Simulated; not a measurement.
# H on Pt(100): change of the work function

Aim: the work function of Pt(100) at several coverages of H (hollow site), and the dipole that each adsorbate carries.

Main program and level: unnamed code; plane-wave DFT, PBE, built-in PAW.

Most raw output is cut from this account.

### Step 1. The starting structure

The cell holds 4 atoms: 4 Pt. Its edges and angles: a = 2.772 Å, b = 2.772 Å, c = 23.880 Å, α = 90.0°, β = 90.0°, γ = 90.0°. Vacuum lies along c.

### Step 2. The clean slab

The bare slab comes first, as the zero from which every change is counted. The two lowest layers are held at bulk places and the upper ones relax. The dipole correction removes the false field that a one-sided slab makes across the periodic vacuum, so each face gets a flat vacuum level of its own.

input.yaml

```yaml
crystal:
  lattice:
    - [2.7718585823, 0.0, 0.0]
    - [0.0, 2.7718585823, 0.0]
    - [0.0, 0.0, 23.88]
  atoms:
    - { symbol: Pt, position: [0.5, 0.5, 0.3768844221] }
    - { symbol: Pt, position: [0.0, 0.0, 0.458961474] }
    - { symbol: Pt, position: [0.5, 0.5, 0.541038526] }
    - { symbol: Pt, position: [0.0, 0.0, 0.6231155779] }
kpoints:
  mp_grid: { grid: [12, 12, 1] }
hamiltonian:
  xc: pbe
scf:
  occupations: { method: fermi_dirac, width: 0.1 }
  convergence: { dr2_threshold: 1.0e-08 }
efield:
  axis: 3
  dipole_correction: true
  ramp_position: 0.97
  ramp_width: 0.06
relax:
  f_tol: 0.02
  max_steps: 60
  constraints: [{ sites: [0, 1] }]
output:
  write_potential: true
  write_density: true
  volumetric_format: npy
```

Launch:

```bash
dft run input.yaml --threads 4 --pin off --max-ram 16384MiB --backend cpu --events-out ev --progress --plain --runs-dir out
```

Elapsed: 25 s, on 4 threads of Arm Neoverse V1, shared host; peak memory 0.54 GiB; 92 s of CPU time.

The steps of the relaxation:

| step | energy less that of the first step (eV) | largest force component (eV/Å) |
| --- | --- | --- |
| 1 | 0.0000 | 0.2113 |
| 2 | 0.0000 | 0.1645 |
| 3 | -0.0077 | 0.0265 |
| 4 | -0.0078 | 0.0008 |

Forces are held to the 8 operations that the run works with; a distortion that breaks them can't arise in this run.

The atoms that moved most (Å):

| atom | dx | dy | dz | length |
| --- | --- | --- | --- | --- |
| Pt4 | 0.000 | 0.000 | 0.058 | 0.058 |
| Pt3 | 0.000 | 0.000 | 0.045 | 0.045 |

Final coordinates:

```cif
data_structure
_symmetry_space_group_name_H-M 'P 1'
_symmetry_Int_Tables_number 1
_cell_length_a 2.7719
_cell_length_b 2.7719
_cell_length_c 23.8800
_cell_angle_alpha 90.000
_cell_angle_beta 90.000
_cell_angle_gamma 90.000
_cell_volume 183.47
loop_
_atom_site_label
_atom_site_type_symbol
_atom_site_fract_x
_atom_site_fract_y
_atom_site_fract_z
_atom_site_occupancy
Pt1 Pt 0.50000 0.50000 0.37688 1
Pt2 Pt 0.00000 0.00000 0.45896 1
Pt3 Pt 0.50000 0.50000 0.54293 1
Pt4 Pt 0.00000 0.00000 0.62557 1
```

Numbers from this step:

```
energy at zero smearing   : -50090.3311 eV
work function, upper face : 5.655 eV
dipole along the normal   : -1.31e-4 e·Å
```

Running mean over 1.96 Å of the planar mean; the ramp of the sawtooth is left out. Table of electron's electrostatic potential energy less the Fermi level by z:

z (Å), electron's electrostatic potential energy less the Fermi level (eV) and a bar from the least value:
```
        3        5.7 ##############################
        4        5.7 ##############################
        5        5.6 ##############################
        6        5.6 ##############################
        7        5.0 #############################
        8       -3.0 ###############
        9      -11.3 #
       10      -12.0 
       11      -12.1 
       12      -11.7 #
       13      -12.1 
       14      -11.8 #
       15      -11.1 ##
       16       -2.2 #################
       17        5.1 #############################
       18        5.6 ##############################
       19        5.7 ##############################
       20        5.7 ##############################
```

The relaxation took 4 steps and lowered the energy by 0.0078 eV; the largest force on the free atoms ends at 8.2e-4 eV/Å.

The work function of the upper face is 5.66 eV.

### Step 3. Adsorbate added, k-mesh 4×4×1, coverage 0.111 ML

System of this step: HPt36 (H/Pt(100)). The cell holds 37 atoms: 36 Pt and 1 H. Its edges and angles: a = 8.316 Å, b = 8.316 Å, c = 24.538 Å, α = 90.0°, β = 90.0°, γ = 90.0°. Vacuum lies along c.

The clean slab as it ended is repeated in the plane and the adsorbate is set on one face; the cell's size fixes the coverage, and the k-mesh shrinks with it to keep the sampling density about even. Adsorbate and upper layers relax, since the dipole depends on the height.

input.yaml

```yaml
crystal:
  lattice:
    - [8.3155757469, 0.0, 0.0]
    - [0.0, 8.3155757469, 0.0]
    - [0.0, 0.0, 24.5384938827]
  atoms:
    - { symbol: Pt, position: [0.1666666667, 0.1666666667, 0.3667706764] }
    - { symbol: Pt, position: [0.0, 0.0, 0.4466451793] }
    - { symbol: Pt, position: [0.1666666667, 0.1666666667, 0.5283559097] }
    - { symbol: Pt, position: [0.0, 0.0, 0.6087779451] }
    - { symbol: Pt, position: [0.1666666667, 0.5, 0.3667706764] }
    - { symbol: Pt, position: [0.0, 0.3333333333, 0.4466451793] }
    - { symbol: Pt, position: [0.1666666667, 0.5, 0.5283559097] }
    - { symbol: Pt, position: [0.0, 0.3333333333, 0.6087779451] }
[... 25 atom lines left out ...]
    - { symbol: Pt, position: [0.6666666667, 0.6666666667, 0.4466451793] }
    - { symbol: Pt, position: [0.8333333333, 0.8333333333, 0.5283559097] }
    - { symbol: Pt, position: [0.6666666667, 0.6666666667, 0.6087779451] }
    - { symbol: H, position: [0.1666666667, 0.1666666667, 0.6332293236] }
kpoints:
  mp_grid: { grid: [4, 4, 1] }
hamiltonian:
  xc: pbe
scf:
  occupations: { method: fermi_dirac, width: 0.1 }
  convergence: { dr2_threshold: 1.0e-08 }
efield:
  axis: 3
  dipole_correction: true
  ramp_position: 0.97
  ramp_width: 0.06
relax:
  f_tol: 0.02
  max_steps: 60
  constraints:
    - { sites: [0, 1, 4, 5, 8, 9, 12, 13, 16, 17, 20, 21, 24, 25, 28, 29, 32, 33] }
output:
  write_potential: true
  write_density: true
  volumetric_format: npy
```

Wall time 12 min (4 threads); peak memory 11 GiB; 47 min of CPU time.

Step by step:

| step | energy less that of the first step (eV) | largest force component (eV/Å) |
| --- | --- | --- |
| 1 | 0.0000 | 0.5453 |
| 2 | -0.0074 | 0.3997 |
| 3 | -0.0251 | 0.0207 |
| 4 | -0.0253 | 0.0032 |

The run keeps the 8 symmetry operations that it works with, so distortions that break them were not tested.

The atoms that moved most (Å):

| atom | dx | dy | dz | length |
| --- | --- | --- | --- | --- |
| Pt3 | 0.000 | 0.000 | -0.034 | 0.034 |
| Pt20 | -0.004 | -0.004 | 0.033 | 0.033 |
| Pt8 | 0.004 | -0.004 | 0.033 | 0.033 |
| Pt16 | -0.004 | 0.004 | 0.033 | 0.033 |
| Pt4 | 0.004 | 0.004 | 0.033 | 0.033 |
| H37 | 0.000 | 0.000 | 0.031 | 0.031 |
| Pt35 | 0.005 | 0.005 | 0.010 | 0.012 |
| Pt31 | 0.005 | -0.005 | 0.010 | 0.012 |

The relaxed structure:

```xyz
37
Lattice="8.3156 0.0000 0.0000 0.0000 8.3156 0.0000 0.0000 0.0000 24.5385" Properties=species:S:1:pos:R:3
Pt    1.3859    1.3859    9.0000
Pt    0.0000    0.0000   10.9600
Pt    1.3859    1.3859   12.9315
Pt    0.0044    0.0044   14.9713
Pt    1.3859    4.1578    9.0000
Pt    0.0000    2.7719   10.9600
Pt    1.3859    4.1590   12.9666
Pt    0.0044    2.7675   14.9713
Pt    1.3859    6.9296    9.0000
Pt    0.0000    5.5437   10.9600
Pt    1.3859    6.9285   12.9666
Pt    0.0003    5.5437   14.9409
Pt    4.1578    1.3859    9.0000
Pt    2.7719    0.0000   10.9600
Pt    4.1590    1.3859   12.9666
Pt    2.7675    0.0044   14.9713
Pt    4.1578    4.1578    9.0000
Pt    2.7719    2.7719   10.9600
Pt    4.1528    4.1528   12.9753
Pt    2.7675    2.7675   14.9713
Pt    4.1578    6.9296    9.0000
Pt    2.7719    5.5437   10.9600
Pt    4.1528    6.9346   12.9753
Pt    2.7716    5.5437   14.9409
Pt    6.9296    1.3859    9.0000
Pt    5.5437    0.0000   10.9600
Pt    6.9285    1.3859   12.9666
Pt    5.5437    0.0003   14.9409
Pt    6.9296    4.1578    9.0000
Pt    5.5437    2.7719   10.9600
Pt    6.9346    4.1528   12.9753
Pt    5.5437    2.7716   14.9409
Pt    6.9296    6.9296    9.0000
Pt    5.5437    5.5437   10.9600
Pt    6.9346    6.9346   12.9753
Pt    5.5437    5.5437   14.9415
H     1.3859    1.3859   15.5696
```

This step gave:

* energy at zero smearing: -450829.1260 eV
* dipole along the normal: 5.77e-4 e·Å

Running mean over 1.96 Å of the planar mean; the ramp of the sawtooth is left out. The electron's electrostatic potential energy less the Fermi level by z:

| z (Å) | electron's electrostatic potential energy less the Fermi level (eV) |
| --- | --- |
| 3.0 | 5.66 |
| 3.5 | 5.66 |
| 4.0 | 5.66 |
| 4.5 | 5.66 |
| 5.0 | 5.65 |
| 5.5 | 5.65 |
| 6.0 | 5.62 |
| 6.5 | 5.49 |
| 7.0 | 4.95 |
| 7.5 | 2.62 |
| 8.0 | -3.03 |
| 8.5 | -8.77 |
| 9.0 | -11.3 |
| 9.5 | -11.8 |
| 10.0 | -12.0 |
| 10.5 | -12.1 |
| 11.0 | -12.1 |
| 11.5 | -11.9 |
| 12.0 | -11.7 |
| 12.5 | -11.9 |
| 13.0 | -12.1 |
| 13.5 | -11.8 |
| 14.0 | -11.6 |
| 14.5 | -11.7 |
| 15.0 | -11.3 |
| 15.5 | -8.52 |
| 16.0 | -2.60 |
| 16.5 | 2.88 |
| 17.0 | 5.02 |
| 17.5 | 5.50 |
| 18.0 | 5.62 |
| 18.5 | 5.65 |
| 19.0 | 5.65 |
| 19.5 | 5.65 |
| 20.0 | 5.66 |
| 20.5 | 5.66 |
| 21.0 | 5.66 |
| 21.5 | 5.66 |

The relaxation took 4 steps and lowered the energy by 0.025 eV; the largest force on the free atoms ends at 0.0032 eV/Å.

The covered face has 5.66 eV, +0.00 eV against the clean one; the bare back face has moved by +0.00 eV, a measure of how thin the slab is.

### Step 4. The covered slab, k-mesh 6×6×1, coverage 0.25 ML

System of this step: HPt16 (H/Pt(100)). The cell holds 17 atoms: 16 Pt and 1 H. Cell: a = 5.544 Å, b = 5.544 Å, c = 24.538 Å, α = 90.0°, β = 90.0°, γ = 90.0°. Vacuum lies along c.

Another coverage, to see how the dipoles act on each other as their distance changes.

input.yaml

```yaml
crystal:
  lattice:
    - [5.5437171646, 0.0, 0.0]
    - [0.0, 5.5437171646, 0.0]
    - [0.0, 0.0, 24.5384938827]
  atoms:
    - { symbol: Pt, position: [0.25, 0.25, 0.3667706764] }
    - { symbol: Pt, position: [0.0, 0.0, 0.4466451793] }
    - { symbol: Pt, position: [0.25, 0.25, 0.5283559097] }
    - { symbol: Pt, position: [0.0, 0.0, 0.6087779451] }
    - { symbol: Pt, position: [0.25, 0.75, 0.3667706764] }
    - { symbol: Pt, position: [0.0, 0.5, 0.4466451793] }
    - { symbol: Pt, position: [0.25, 0.75, 0.5283559097] }
    - { symbol: Pt, position: [0.0, 0.5, 0.6087779451] }
    - { symbol: Pt, position: [0.75, 0.25, 0.3667706764] }
    - { symbol: Pt, position: [0.5, 0.0, 0.4466451793] }
    - { symbol: Pt, position: [0.75, 0.25, 0.5283559097] }
    - { symbol: Pt, position: [0.5, 0.0, 0.6087779451] }
    - { symbol: Pt, position: [0.75, 0.75, 0.3667706764] }
    - { symbol: Pt, position: [0.5, 0.5, 0.4466451793] }
    - { symbol: Pt, position: [0.75, 0.75, 0.5283559097] }
    - { symbol: Pt, position: [0.5, 0.5, 0.6087779451] }
    - { symbol: H, position: [0.25, 0.25, 0.6332293236] }
kpoints:
  mp_grid: { grid: [6, 6, 1] }
hamiltonian:
  xc: pbe
scf:
  occupations: { method: fermi_dirac, width: 0.1 }
  convergence: { dr2_threshold: 1.0e-08 }
efield:
  axis: 3
  dipole_correction: true
  ramp_position: 0.97
  ramp_width: 0.06
relax:
  f_tol: 0.02
  max_steps: 60
  constraints: [{ sites: [0, 1, 4, 5, 8, 9, 12, 13] }]
output:
  dos: { projected: true, e_range: [-8, 4] }
  write_potential: true
  write_density: true
  volumetric_format: npy
  elf: true
```

The job ended after 3.1 min (4 threads; peak memory 3.2 GiB).

Step by step:

| step | energy less that of the first step (eV) | largest force component (eV/Å) |
| --- | --- | --- |
| 1 | 0.0000 | 0.5621 |
| 2 | -0.0088 | 0.3955 |
| 3 | -0.0301 | 0.0328 |
| 4 | -0.0303 | 0.0106 |

Forces are held to the 8 operations that the run works with; a distortion that breaks them can't arise in this run.

The atoms that moved most (Å):

| atom | dx | dy | dz | length |
| --- | --- | --- | --- | --- |
| Pt15 | 0.000 | 0.000 | 0.048 | 0.048 |
| H17 | 0.000 | 0.000 | 0.040 | 0.040 |
| Pt4 | 0.006 | 0.006 | 0.036 | 0.037 |
| Pt12 | -0.006 | 0.006 | 0.036 | 0.037 |
| Pt8 | 0.006 | -0.006 | 0.036 | 0.037 |
| Pt16 | -0.006 | -0.006 | 0.036 | 0.037 |
| Pt3 | 0.000 | 0.000 | -0.035 | 0.035 |

Final coordinates:

```xyz
17
Lattice="5.5437 0.0000 0.0000 0.0000 5.5437 0.0000 0.0000 0.0000 24.5385" Properties=species:S:1:pos:R:3
Pt    1.3859    1.3859    9.0000
Pt    0.0000    0.0000   10.9600
Pt    1.3859    1.3859   12.9304
Pt    0.0058    0.0058   14.9749
Pt    1.3859    4.1578    9.0000
Pt    0.0000    2.7719   10.9600
Pt    1.3859    4.1578   12.9658
Pt    0.0058    2.7661   14.9749
Pt    4.1578    1.3859    9.0000
Pt    2.7719    0.0000   10.9600
Pt    4.1578    1.3859   12.9658
Pt    2.7661    0.0058   14.9749
Pt    4.1578    4.1578    9.0000
Pt    2.7719    2.7719   10.9600
Pt    4.1578    4.1578   13.0126
Pt    2.7661    2.7661   14.9749
H     1.3859    1.3859   15.5789
```

This step gave:

| Quantity | Value |
| --- | --- |
| energy at zero smearing | -200377.4975 eV |
| work function, upper face | 5.656 eV |
| dipole along the normal | 0.001299 e·Å |

The density of states has structure finer than the step of the table below, so its rows give means over 0.25 eV, whole bins alone (the curve runs from -8 to 1.98 eV). Peaks (eV: height): -3.790: 39.0, -3.310: 46.6, -2.080: 63.5, -1.170: 37.7, -0.690: 37.6, -0.570: 37.6, 0.090: 46.0.

The density of states by energy, zero at the Fermi level; means over each step:

energy (eV), density of states (states/eV a cell) and a bar:
```
    -7.75        4.0 #
    -7.50        2.6 
    -7.25        3.0 
    -7.00        4.5 ##
    -6.75        7.7 #####
    -6.50        8.8 ######
    -6.25       12.3 #########
    -6.00       17.5 ##############
    -5.75       19.5 ################
    -5.50       22.0 ##################
    -5.25       20.2 ################
    -5.00       17.8 ##############
    -4.75       16.5 #############
    -4.50       19.6 ################
    -4.25       21.2 #################
    -4.00       23.4 ###################
    -3.75       23.9 ####################
    -3.50       21.3 #################
    -3.25       34.8 ##############################
    -3.00       27.0 #######################
    -2.75       22.1 ##################
    -2.50       17.7 ##############
    -2.25       29.6 #########################
    -2.00       30.7 ##########################
    -1.75       22.0 ##################
    -1.50       23.8 ####################
    -1.25       32.4 ############################
    -1.00       25.8 ######################
    -0.75       30.1 ##########################
    -0.50       30.5 ##########################
    -0.25       24.8 #####################
     0.00       31.7 ###########################
     0.25       15.7 ############
     0.50       10.0 #######
     0.75        6.7 ####
     1.00        4.1 #
     1.25        5.1 ##
     1.50        4.9 ##
     1.75        5.4 ###
```

Projected DOS per atom over height of the atomic layer and energy from the Fermi level. Layers: Pt4 Pt4 Pt4 Pt4 H from below.

Ten even steps from '0' (0.04 states/eV) to '9' (2.30 states/eV), each cell a mean:
```
01100
10000
10010
33320
78760
96680
95590
85590
75570
94590
74470
89970
55650
56650
44540
35530
48740
27610
14410
02200
00001
00012
```
Columns: height of the atomic layer (Å) from 9 to 15.6 (not evenly spaced); rows upwards: energy from the Fermi level (eV) from -7.96 to 1.95.

ELF in the ca plane at fractional y = 0.250, with atoms of Pt and H within 0.2 Å of it. It is the smooth field of the valence electrons, not physical close to the nuclei.

Ten even steps from '0' (0.00) to '9' (0.96), each cell a mean:
```
11233222222222223222223221000000000000000000
12234543222222345422222211000000000000000000
12356664211123566642211110000000000000000000
12466765311123676642111110000000000000000000
12356664211123566642211110000000000000000000
12234442222222345322222211000000000000000000
11233222222222222222223221100000000000000000
11233222222222222222223321100000000000000000
12233322222222233222223332100000000000000000
12345653221123466532125764100000000000000000
12466764211123676642138996200000000000000000
12466764211123666642138996200000000000000000
12345653221122456432125764100000000000000000
12233322222222233222223332100000000000000000
11233222222222222222223321100000000000000000
```
Columns run along c (16.0 Å, from fractional 0.30 to 0.95 of the cell), rows up along a (5.5 Å). Atoms in or near the plane, at fractional coordinates: Pt at (0.37, 0.25), Pt at (0.53, 0.25), Pt at (0.37, 0.75), Pt at (0.53, 0.75), H at (0.63, 0.25).

Valence density in the ca plane at fractional y = 0.250, with atoms of Pt and H within 0.2 Å of it. It is the smooth field of the valence electrons, not physical close to the nuclei.

Ten steps, logarithmic in the rise over the least value, from '0' (0 e/Å³) to '9' (11 e/Å³), each cell a mean:
```
00123432222222334322222210000000000000000000
01246764222223567642222110000000000000000000
01479986321224799853211100000000000000000000
02479996321125899963211100000000000000000000
01478985321224799853211100000000000000000000
01246764222223567532222110000000000000000000
00123332222222333322222210000000000000000000
00123322223222233222233210000000000000000000
01235543222223455432222211000000000000000000
01368875322224688742223321000000000000000000
01479986321125899863224431000000000000000000
01479986321125899853224431000000000000000000
01368875322224688742223321000000000000000000
01235543222223455432222211000000000000000000
00123322223222233222233210000000000000000000
```
Columns run along c (16.0 Å, from fractional 0.30 to 0.95 of the cell), rows up along a (5.5 Å). Atoms in or near the plane, at fractional coordinates: Pt at (0.37, 0.25), Pt at (0.53, 0.25), Pt at (0.37, 0.75), Pt at (0.53, 0.75), H at (0.63, 0.25).

Electrostatic potential energy in the ca plane at fractional y = 0.250, with atoms of Pt and H within 0.2 Å of it. With pseudopotentials it is smooth inside the atoms' cores, unlike the true potential.

Ten even steps from '0' (-70 eV) to '9' (9 eV), each cell a mean:
```
99998889999999988899999999999999999999999999
99974358999998743589999999999999999999999999
99840016899997300269999999999999999999999999
99730005899997200058999999999999999999999999
99840026999998400269999999999999999999999999
99974458999998744689999999999999999999999999
99998889999999988899999999999999999999999999
99999999999999999999999999999999999999999999
99987678999999866799999999999999999999999999
99852137999998521479999899999999999999999999
99730005899997200168997479999999999999999999
99730015899997200168997479999999999999999999
99852137999998521479999899999999999999999999
99987678999999876899999999999999999999999999
99999999999999999999999999999999999999999999
```
Columns run along c (16.0 Å, from fractional 0.30 to 0.95 of the cell; values clipped at the 3rd and 97th percentile), rows up along a (5.5 Å). Atoms in or near the plane, at fractional coordinates: Pt at (0.37, 0.25), Pt at (0.53, 0.25), Pt at (0.37, 0.75), Pt at (0.53, 0.75), H at (0.63, 0.25).

The relaxation took 4 steps and lowered the energy by 0.030 eV; the largest force on the free atoms ends at 0.011 eV/Å.

The covered face has 5.66 eV, +0.00 eV against the clean one; the bare back face has moved by +0.01 eV, a measure of how thin the slab is.

### Step 5. The covered slab, k-mesh 6×6×1, coverage 0.5 ML

System of this step: HPt8 (H/Pt(100)). The cell holds 18 atoms: 16 Pt and 2 H. Cell: a = 5.544 Å, b = 5.544 Å, c = 24.538 Å, α = 90.0°, β = 90.0°, γ = 90.0°. Vacuum lies along c.

input.yaml: that of step 4 with these lines changed.

```diff
@@ -23,2 +23,3 @@
     - { symbol: H, position: [0.25, 0.25, 0.6332293236] }
+    - { symbol: H, position: [0.75, 0.75, 0.6332293236] }
 kpoints:
```

Elapsed: 3.2 min, on 4 threads; peak memory 3.2 GiB.

The steps of the relaxation:

| step | energy less that of the first step (eV) | largest force component (eV/Å) |
| --- | --- | --- |
| 1 | 0.0000 | 0.4490 |
| 2 | 0.0032 | 0.3524 |
| 3 | -0.0632 | 0.0501 |
| 4 | -0.0638 | 0.0111 |

Relaxation step 2 was tried and not accepted.

Forces are held to the 16 operations that the run works with; a distortion that breaks them can't arise in this run.

The atoms that moved most (Å):

| atom | dx | dy | dz | length |
| --- | --- | --- | --- | --- |
| Pt16 | 0.000 | 0.000 | 0.077 | 0.077 |
| Pt4 | 0.000 | 0.000 | 0.077 | 0.077 |
| Pt8 | 0.000 | 0.000 | 0.077 | 0.077 |
| Pt12 | 0.000 | 0.000 | 0.077 | 0.077 |
| H18 | 0.000 | 0.000 | 0.065 | 0.065 |
| H17 | 0.000 | 0.000 | 0.065 | 0.065 |
| Pt3 | 0.000 | 0.000 | 0.010 | 0.010 |
| Pt15 | 0.000 | 0.000 | 0.010 | 0.010 |

Final coordinates:

```xyz
18
Lattice="5.5437 0.0000 0.0000 0.0000 5.5437 0.0000 0.0000 0.0000 24.5385" Properties=species:S:1:pos:R:3
Pt    1.3859    1.3859    9.0000
Pt    0.0000    0.0000   10.9600
Pt    1.3859    1.3859   12.9746
Pt    0.0000    0.0000   15.0155
Pt    1.3859    4.1578    9.0000
Pt    0.0000    2.7719   10.9600
Pt    1.3859    4.1578   12.9663
Pt    0.0000    2.7719   15.0155
Pt    4.1578    1.3859    9.0000
Pt    2.7719    0.0000   10.9600
Pt    4.1578    1.3859   12.9663
Pt    2.7719    0.0000   15.0155
Pt    4.1578    4.1578    9.0000
Pt    2.7719    2.7719   10.9600
Pt    4.1578    4.1578   12.9746
Pt    2.7719    2.7719   15.0155
H     1.3859    1.3859   15.6035
H     4.1578    4.1578   15.6035
```

The relaxation took 4 steps and lowered the energy by 0.064 eV; the largest force on the free atoms ends at 0.011 eV/Å.

The covered face has 5.66 eV, +0.01 eV against the clean one; the bare back face has moved by +0.02 eV, a measure of how thin the slab is.

(Continued in part 2 of 2.)

[Logs are printed without paths, hosts, clocks, repeated set-up lines and the standing remarks that a program may print on its own settings, such as how far it seeks lower states.]

[Hosts, paths, dates, database ids (printed as entryN), source tags and the programs' standing remarks are cut or masked in the printed files.]

[Maps of the electrostatic potential energy from the program leave out the sawtooth potential of an applied field or a dipole correction, so their vacuum need not be flat; planar profiles and work functions include it.]
